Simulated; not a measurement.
Records of electronic-structure calculations.

**Simulated STM of silicene, 2 layers, AA**

The cell holds 4 atoms: 4 Si. Cell: a = 3.702 Å, b = 3.702 Å, c = 20.613 Å, α = 90.0°, β = 90.0°, γ = 120.0°. Vacuum lies along c.

```
Si
1.0
     3.70204    0.00000    0.00000
    -1.85102    3.20606    0.00000
     0.00000    0.00000   20.61294
Si
4
Direct
  0.66667 0.33333 0.41236
  0.33333 0.66667 0.45946
  0.66667 0.33333 0.54054
  0.33333 0.66667 0.58764
```

- method: plane-wave DFT, LDA, built-in PAW; Tersoff-Hamann images (and 4 further levels or steps)
- program: unnamed code
- settings of one run: cutoff 420 eV, 18×18×1 k-mesh, smearing width 0.05 eV, surface silicene, 2 layers, AA, biases (-1.2, -2, -2.8, 1.2, 2, 2.8) V, heights (3, 5) Å
- cost: 7 runs, 4.6 min in all on 2 threads of Arm Neoverse N1, shared host (the runs of this entry)
- notes: The program’s warnings: xc potential rough in thin density.
- work function: 4.82 eV
- filled states, sample bias -1.2 V, setpoint the mean density at 3 Å: corrugation 0.44 Å, highest over Si
- filled states, sample bias -1.2 V, setpoint the mean density at 5 Å: corrugation 0.11 Å, highest over Si
- filled states, sample bias -2 V, setpoint the mean density at 3 Å: corrugation 0.42 Å, highest over Si
- filled states, sample bias -2 V, setpoint the mean density at 5 Å: corrugation 0.10 Å, highest over Si
- filled states, sample bias -2.8 V, setpoint the mean density at 3 Å: corrugation 0.42 Å, highest over Si
- filled states, sample bias -2.8 V, setpoint the mean density at 5 Å: corrugation 0.11 Å, highest over Si
- empty states, sample bias +1.2 V, setpoint the mean density at 3 Å: corrugation 0.23 Å, highest over Si
- empty states, sample bias +1.2 V, setpoint the mean density at 5 Å: corrugation 0.098 Å, highest over Si
- empty states, sample bias +2 V, setpoint the mean density at 3 Å: corrugation 0.25 Å, highest over Si
- empty states, sample bias +2 V, setpoint the mean density at 5 Å: corrugation 0.053 Å, highest over Si
- empty states, sample bias +2.8 V, setpoint the mean density at 3 Å: corrugation 0.29 Å, highest over Si
- empty states, sample bias +2.8 V, setpoint the mean density at 5 Å: corrugation 0.055 Å, highest over Si

The bright spots lie over Si in the filled states and over Si in the empty states, with corrugations from 0.053 to 0.44 Å. Between 3 and 5 Å the density falls as exp(−2κz) with κ from 0.90 to 1.30 Å⁻¹, so the current drops by a factor of 6.1 to 13 per ångström.

[Logs are printed without paths, hosts, clocks, repeated set-up lines and the standing remarks that a program may print on its own settings, such as how far it seeks lower states.]

[Hosts, paths, dates, database ids (printed as entryN), source tags and the programs' standing remarks are cut or masked in the printed files.]
